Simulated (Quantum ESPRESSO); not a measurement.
## Magnetic state of VBr3 from several starts

Aim: find out which collinear order of VBr3 costs least.

Calculated with Quantum ESPRESSO 7.5; PBEsol with U = 3.2 eV on V d (ortho-atomic projectors); plane waves with GBRV 1.5 PBEsol potentials, no spin-orbit coupling.

## (1) The structure

It takes space group P6_3/mmc (No. 194, hexagonal). Conventional cell: a = 9.943 Å, b = 9.943 Å, c = 3.363 Å, α = 90.00°, β = 90.00°, γ = 120.00°. Nearest to V lie 6 Br at 2.56 Å. Br has 2 V at 2.56 Å nearest. Farther neighbours and most contacts between anions are not listed.

The cell comes from Materials Project 2023-11-01, a database of computed structures, and need not be the stable phase.

## (2) Run 1 (ferro ++)

The signs are those of the starting moments on the seeded atoms, the atoms that are given a moment.

pw.in

```
&CONTROL
  calculation = 'scf'
  prefix = 'pwscf'
  outdir = './tmp'
  pseudo_dir = './pseudo'
  disk_io = 'nowf'
/
&SYSTEM
  ibrav = 0
  celldm(1) = 8
  nat = 8
  ntyp = 2
  ecutwfc = 40
  ecutrho = 280
  nbnd = 48
  occupations = 'smearing'
  smearing = 'fd'
  degauss = 0.00367493
  nspin = 2
  starting_magnetization(1) = 0.1538
  starting_magnetization(2) = 0
/
&ELECTRONS
  conv_thr = 1.6d-08
  electron_maxstep = 150
  mixing_beta = 0.3
/
ATOMIC_SPECIES
V      50.9415 v_pbesol_v1.4.uspp.F.UPF
Br     79.9040 br_pbesol_v1.4.uspp.F.UPF
CELL_PARAMETERS alat
   2.3486186182634    0.0000000000000    0.0000000000000
  -1.1743093091435    2.0339633872145    0.0000000000000
   0.0000000000000    0.0000000000000    0.7945105464435
ATOMIC_POSITIONS crystal
V       0.6666666700    0.3333333300    0.2500000000
V       0.3333333300    0.6666666700    0.7500000000
Br      0.4419500000    0.2209750000    0.7500000000
Br      0.7790250000    0.2209750000    0.7500000000
Br      0.7790250000    0.5580500000    0.7500000000
Br      0.5580500000    0.7790250000    0.2500000000
Br      0.2209750000    0.7790250000    0.2500000000
Br      0.2209750000    0.4419500000    0.2500000000
K_POINTS automatic
6 6 6 0 0 0
HUBBARD {ortho-atomic}
U V-3d 3.2000
```

Run with:

```sh
> OMP_NUM_THREADS=1 mpirun -n 4 pw.x -nk 4 -in pw.in > pw.out
```

Log:

```text
Program PWSCF v.7.5 starts

     Message from routine setup:
     using ibrav=0 with symmetry is DISCOURAGED, use correct ibrav instead

     K-points division:     npool     =       4
     Subspace diagonalization in iterative solution of the eigenvalue problem:

     G-vector sticks info
     --------------------
     sticks:   dense  smooth     PW     G-vecs:    dense   smooth      PW
     Sum        6817    3889   1159               153717    66433   10627

     Using Slab Decomposition

     bravais-lattice index     =            0
     lattice parameter (alat)  =       8.0000  a.u.
     unit-cell volume          =    1943.2347 (a.u.)^3
     number of atoms/cell      =            8
     number of atomic types    =            2
     number of electrons       =        68.00
     number of Kohn-Sham states=           48
     kinetic-energy cutoff     =      40.0000  Ry
     charge density cutoff     =     280.0000  Ry
     scf convergence threshold =      1.6E-08
     mixing beta               =       0.3000
     number of iterations used =            8  plain     mixing
     Exchange-correlation= SLA  PW   PSX  PSC
                           (   1   4  10   8   0   0   0)
     Hubbard projectors: ortho-atomic
     Hubbard parameters of DFT+U (Dudarev formulation) in eV:
     U(V-3d) =  3.2000

     Internal variables: lda_plus_u =T, lda_plus_u_kind = 0

     Internal variables: orbital_resolved =F, hub_pot_fix =F, apply_U = F

     celldm(1)=   8.000000  celldm(2)=   0.000000  celldm(3)=   0.000000
     celldm(4)=   0.000000  celldm(5)=   0.000000  celldm(6)=   0.000000

     crystal axes: (cart. coord. in units of alat)
               a(1) = (   2.348619   0.000000   0.000000 )
               a(2) = (  -1.174309   2.033963   0.000000 )
               a(3) = (   0.000000   0.000000   0.794511 )

     reciprocal axes: (cart. coord. in units 2 pi/alat)
               b(1) = (  0.425782  0.245825 -0.000000 )
               b(2) = (  0.000000  0.491651  0.000000 )
               b(3) = (  0.000000 -0.000000  1.258637 )

     PseudoPot. # 1 for V  read from file:
     v_pbesol_v1.4.uspp.F.UPF
     Pseudo is Ultrasoft + core correction, Zval = 13.0
     Generated by new atomic code, or converted to UPF format
     Using radial grid of  853 points,  6 beta functions with:
                l(1) =   0
                l(2) =   0
                l(3) =   1
                l(4) =   1
                l(5) =   2
                l(6) =   2
     Q(r) pseudized with  8 coefficients,  rinner =    1.100   1.100   1.100
                                                       1.100   1.100

     PseudoPot. # 2 for Br read from file:
     br_pbesol_v1.4.uspp.F.UPF
     Pseudo is Ultrasoft + core correction, Zval =  7.0
     Generated by new atomic code, or converted to UPF format
     Using radial grid of  879 points,  6 beta functions with:
                l(1) =   0
                l(2) =   0
                l(3) =   1
                l(4) =   1
                l(5) =   2
                l(6) =   2
     Q(r) pseudized with  8 coefficients,  rinner =    1.200   1.200   1.200
                                                       1.200   1.200

     atomic species   valence    mass     pseudopotential
     V                13.00    50.94150     V ( 1.00)
     Br                7.00    79.90400     Br( 1.00)

     Starting magnetic structure
     atomic species   magnetization
     V               0.154
     Br              0.000

     24 Sym. Ops., with inversion, found (12 have fractional translation)

   Cartesian axes

     site n.     atom                  positions (alat units)
         1        V      tau(   1) = (   1.1743093   0.6779878   0.1986276  )
         2        V      tau(   2) = (  -0.0000000   1.3559756   0.5958829  )
         3        Br     tau(   3) = (   0.7784790   0.4494551   0.5958829  )
         4        Br     tau(   4) = (   1.5701396   0.4494551   0.5958829  )
         5        Br     tau(   5) = (   1.1743093   1.1350533   0.5958829  )
         6        Br     tau(   6) = (   0.3958303   1.5845083   0.1986276  )
         7        Br     tau(   7) = (  -0.3958303   1.5845083   0.1986276  )
         8        Br     tau(   8) = (  -0.0000000   0.8989101   0.1986276  )

     number of k points=    28  Fermi-Dirac smearing, width (Ry)=  0.0037
                       cart. coord. in units 2pi/alat
        k(    1) = (   0.0000000   0.0000000   0.0000000), wk =   0.0046296
        k(    2) = (   0.0000000   0.0000000   0.2097728), wk =   0.0092593
        k(    3) = (   0.0000000   0.0000000   0.4195455), wk =   0.0092593
        k(    4) = (   0.0000000   0.0000000  -0.6293183), wk =   0.0046296
        k(    5) = (   0.0000000   0.0819418   0.0000000), wk =   0.0277778
        [... 23 further k-points ...]

     Dense  grid:   153717 G-vectors     FFT dimensions: ( 108, 108,  36)

     Smooth grid:    66433 G-vectors     FFT dimensions: (  75,  75,  30)

     Check: negative core charge=   -0.000002
     Generating pointlists ...
     new r_m :   0.2498 (alat units)  1.9984 (a.u.) for type    1
     new r_m :   0.2498 (alat units)  1.9984 (a.u.) for type    2

     Initial potential from superposition of free atoms

     starting charge      67.9976, renormalised to      68.0000

     negative rho (up, down):  1.042E-03 7.619E-04

     STARTING HUBBARD OCCUPATIONS:

     =================== HUBBARD OCCUPATIONS ===================
     ------------------------ ATOM    1 ------------------------
     Tr[ns(  1)] (up, down, total) =   3.00000  0.00000  3.00000
     Atomic magnetic moment for atom   1 =   3.00000
     [... lines left out ...]
     ------------------------ ATOM    2 ------------------------
     Tr[ns(  2)] (up, down, total) =   3.00000  0.00000  3.00000
     Atomic magnetic moment for atom   2 =   3.00000
     [... lines left out ...]
     Number of occupied Hubbard levels =    6.0000

     Atomic wfc used for Hubbard projectors are orthogonalized

     Starting wfcs are   44 randomized atomic wfcs +    4 random wfcs

     Self-consistent Calculation

     iteration #  1     ecut=    40.00 Ry     beta= 0.30
     Davidson diagonalization with overlap
     ethr =  1.00E-02,  avg # of iterations =  6.6

     =================== HUBBARD OCCUPATIONS ===================
     ------------------------ ATOM    1 ------------------------
     Tr[ns(  1)] (up, down, total) =   3.04326  0.52020  3.56346
     Atomic magnetic moment for atom   1 =   2.52306
     [... lines left out ...]
     ------------------------ ATOM    2 ------------------------
     Tr[ns(  2)] (up, down, total) =   3.04326  0.52020  3.56346
     Atomic magnetic moment for atom   2 =   2.52306
     [... lines left out ...]
     Number of occupied Hubbard levels =    7.1269

     Threshold (ethr) on eigenvalues was too large:
     Diagonalizing with lowered threshold

     Davidson diagonalization with overlap
     c_bands:  1 eigenvalues not converged
     ethr =  1.21E-04,  avg # of iterations = 12.0

     negative rho (up, down):  6.592E-04 1.181E-03

     total energy              =    -533.07819380 Ry
     estimated scf accuracy    <       0.11100195 Ry

     total magnetization       =     4.00 Bohr mag/cell
     absolute magnetization    =     5.96 Bohr mag/cell

     iteration #  2     ecut=    40.00 Ry     beta= 0.30
     Davidson diagonalization with overlap
     ethr =  1.63E-04,  avg # of iterations =  1.9

     negative rho (up, down):  2.540E-04 1.645E-03

     total energy              =    -533.10096170 Ry
     estimated scf accuracy    <       0.04839677 Ry

     total magnetization       =     4.00 Bohr mag/cell
     absolute magnetization    =     5.57 Bohr mag/cell

     iteration #  3     ecut=    40.00 Ry     beta= 0.30
     Davidson diagonalization with overlap
     ethr =  7.12E-05,  avg # of iterations =  3.3

     negative rho (up, down):  5.321E-05 1.833E-03

     total energy              =    -533.10938259 Ry
     estimated scf accuracy    <       0.02984342 Ry

     total magnetization       =     4.00 Bohr mag/cell
     absolute magnetization    =     5.92 Bohr mag/cell

     [... further iterations left out ...]

     iteration # 13     ecut=    40.00 Ry     beta= 0.30
     Davidson diagonalization with overlap
     ethr =  1.10E-09,  avg # of iterations =  4.5

     negative rho (up, down):  0.000E+00 3.472E-03

     total energy              =    -533.12150010 Ry
     estimated scf accuracy    <       0.00000024 Ry

     total magnetization       =     4.00 Bohr mag/cell
     absolute magnetization    =     5.95 Bohr mag/cell

     iteration # 14     ecut=    40.00 Ry     beta= 0.30
     Davidson diagonalization with overlap
     ethr =  3.51E-10,  avg # of iterations =  1.9

     negative rho (up, down):  0.000E+00 3.472E-03

     total energy              =    -533.12150004 Ry
     estimated scf accuracy    <       0.00000033 Ry

     total magnetization       =     4.00 Bohr mag/cell
     absolute magnetization    =     5.95 Bohr mag/cell

     iteration # 15     ecut=    40.00 Ry     beta= 0.30
     Davidson diagonalization with overlap
     ethr =  3.51E-10,  avg # of iterations =  1.0

     negative rho (up, down):  0.000E+00 3.472E-03

     total energy              =    -533.12149996 Ry
     estimated scf accuracy    <       0.00000020 Ry

     total magnetization       =     4.00 Bohr mag/cell
     absolute magnetization    =     5.95 Bohr mag/cell

     iteration # 16     ecut=    40.00 Ry     beta= 0.30
     Davidson diagonalization with overlap
     ethr =  2.89E-10,  avg # of iterations =  2.0

     negative rho (up, down):  0.000E+00 3.472E-03

     Magnetic moment per site  (integrated on atomic sphere of radius R)
     atom   1 (R=0.250)  charge= 10.9613  magn=  2.1135
     atom   2 (R=0.250)  charge= 10.9613  magn=  2.1135
     atom   3 (R=0.250)  charge=  4.8881  magn= -0.1248
     atom   4 (R=0.250)  charge=  4.8881  magn= -0.1248
     atom   5 (R=0.250)  charge=  4.8881  magn= -0.1248
     atom   6 (R=0.250)  charge=  4.8881  magn= -0.1248
     atom   7 (R=0.250)  charge=  4.8881  magn= -0.1248
     atom   8 (R=0.250)  charge=  4.8881  magn= -0.1248

     End of self-consistent calculation

     =================== HUBBARD OCCUPATIONS ===================
     ------------------------ ATOM    1 ------------------------
     Tr[ns(  1)] (up, down, total) =   3.01615  0.55689  3.57304
     Atomic magnetic moment for atom   1 =   2.45926
     [... lines left out ...]
     ------------------------ ATOM    2 ------------------------
     Tr[ns(  2)] (up, down, total) =   3.01615  0.55689  3.57304
     Atomic magnetic moment for atom   2 =   2.45926
     [... lines left out ...]
     Number of occupied Hubbard levels =    7.1461

     [... lines left out ...]
     the Fermi energy is     1.9365 ev

!    total energy              =    -533.12149999 Ry
     estimated scf accuracy    <          9.6E-09 Ry
     smearing contrib. (-TS)   =      -0.00323403 Ry
     internal energy E=F+TS    =    -533.11826596 Ry

     The total energy is F=E-TS. E is the sum of the following terms:
     one-electron contribution =    -437.23364937 Ry
     hartree contribution      =     233.04873203 Ry
     xc contribution           =    -156.88574429 Ry
     ewald contribution        =    -172.35967052 Ry
     Hubbard energy            =       0.31206620 Ry

     total magnetization       =     4.00 Bohr mag/cell
     absolute magnetization    =     5.95 Bohr mag/cell

     convergence has been achieved in  16 iterations

=------------------------------------------------------------------------------=
   JOB DONE.
=------------------------------------------------------------------------------=
```

Elapsed: 5.2 min, on 4 MPI ranks of Arm Neoverse V1, shared host; peak memory 1.5 GiB; 21 min of CPU time.

Spin moment in the atom's sphere by atom:

```tsv
atom	spin moment in the atom's sphere (μB)
V1	2.11
V2	2.11
Br3	-0.12
Br4	-0.12
Br5	-0.12
Br6	-0.12
Br7	-0.12
Br8	-0.12
```

Read from the output:

* smearing term TS: 0.04400 eV
* magnetization: 4 μB
* absolute magnetization: 5.952 μB
* final state: ferromagnetic

Spin density in the ab plane at fractional z = 0.250, with atoms of V and Br within 0.2 Å of it.

Ten even steps from '0' (0.0 e/Å³) to '9' (2.0 e/Å³), each cell a mean:
```
0000000000000000000000000000
0000000000000000000000000000
0000000000000000000000000000
0000000000000000000000000000
0000000000000000000000000000
0000000000000000000000000000
0000000000000000000000000000
0000000000000000000000000000
0000000000000000000000000000
0000000000000000000000000000
0000000000000000000000000000
0000000000000000000000000000
0000000000000000000000000000
0000000000000000001111000000
0000000000000000014752000000
0000000000000000159961000000
0000000000000000279720000000
0000000000000000233200000000
0000000000000000110000000000
0000000000000000000000000000
0000000000000000000000000000
0000000000000000000000000000
0000000000000000000000000000
0000000000000000000000000000
```
Columns run along a (9.9 Å), rows up along b (9.9 Å). Atoms in or near the plane, at fractional coordinates: V at (0.67, 0.33), Br at (0.56, 0.78), Br at (0.22, 0.78), Br at (0.22, 0.44).

Valence density in the ab plane at fractional z = 0.250, with atoms of V and Br within 0.2 Å of it. It is the smooth field of the valence electrons, not physical close to the nuclei.

Ten steps, logarithmic in the rise over the least value, from '_' (0 e/Å³) to '@' (10 e/Å³), each cell a mean:
```
__________________..________________..__________________
____________..::::::..________..::::::....______________
________..::--====--::..__..::--======::..______________
______..--==++++++==::....::==++++++==--..______________
____..--====++==++==::..::==++++======--..______________
____::==++==++====--::::--++==++++++==::________________
__..::==++======--::::::==++++==++==::..________________
__..::--======--::....::--======--::..__________________
__....::::::::::......::::::::::..______________________
____........::::::::::........____________......________
________..::--====--::..________________........________
______..--==++++++==::..______________..........________
____..--====++==++==::______________..::::::....________
____::==++==**==++--..____________..--++++--::..________
__..::==++==++==--..____________::==%%@@%%++::..________
__..::========--..__________....==%%@@@@%%++::..________
__....::::::....__________....::**@@@@@@**--....________
______....____________......::::++####++--::....________
______________________........::------::........________
______________________........................__________
________________________________________________________
________________________________________________________
________________________________________________________
________________________________________________________
```
Columns run along a (9.9 Å), rows up along b (9.9 Å). Atoms in or near the plane, at fractional coordinates: V at (0.67, 0.33), Br at (0.56, 0.78), Br at (0.22, 0.78), Br at (0.22, 0.44).

(Continued in part 2 of 2.)

[Logs and program files are shortened in this print: banners, set-up blocks, solver, clock and traceback lines can be left out without a mark of their own.]

[Logs are printed without paths, hosts, clocks, repeated set-up lines and the standing remarks that a program may print on its own settings, such as how far it seeks lower states.]

[Hosts, paths, dates, database ids (printed as entryN), source tags and the programs' standing remarks are cut or masked in the printed files.]

[Where a cell is said to come from a database of computed structures, the database is the Materials Project.]
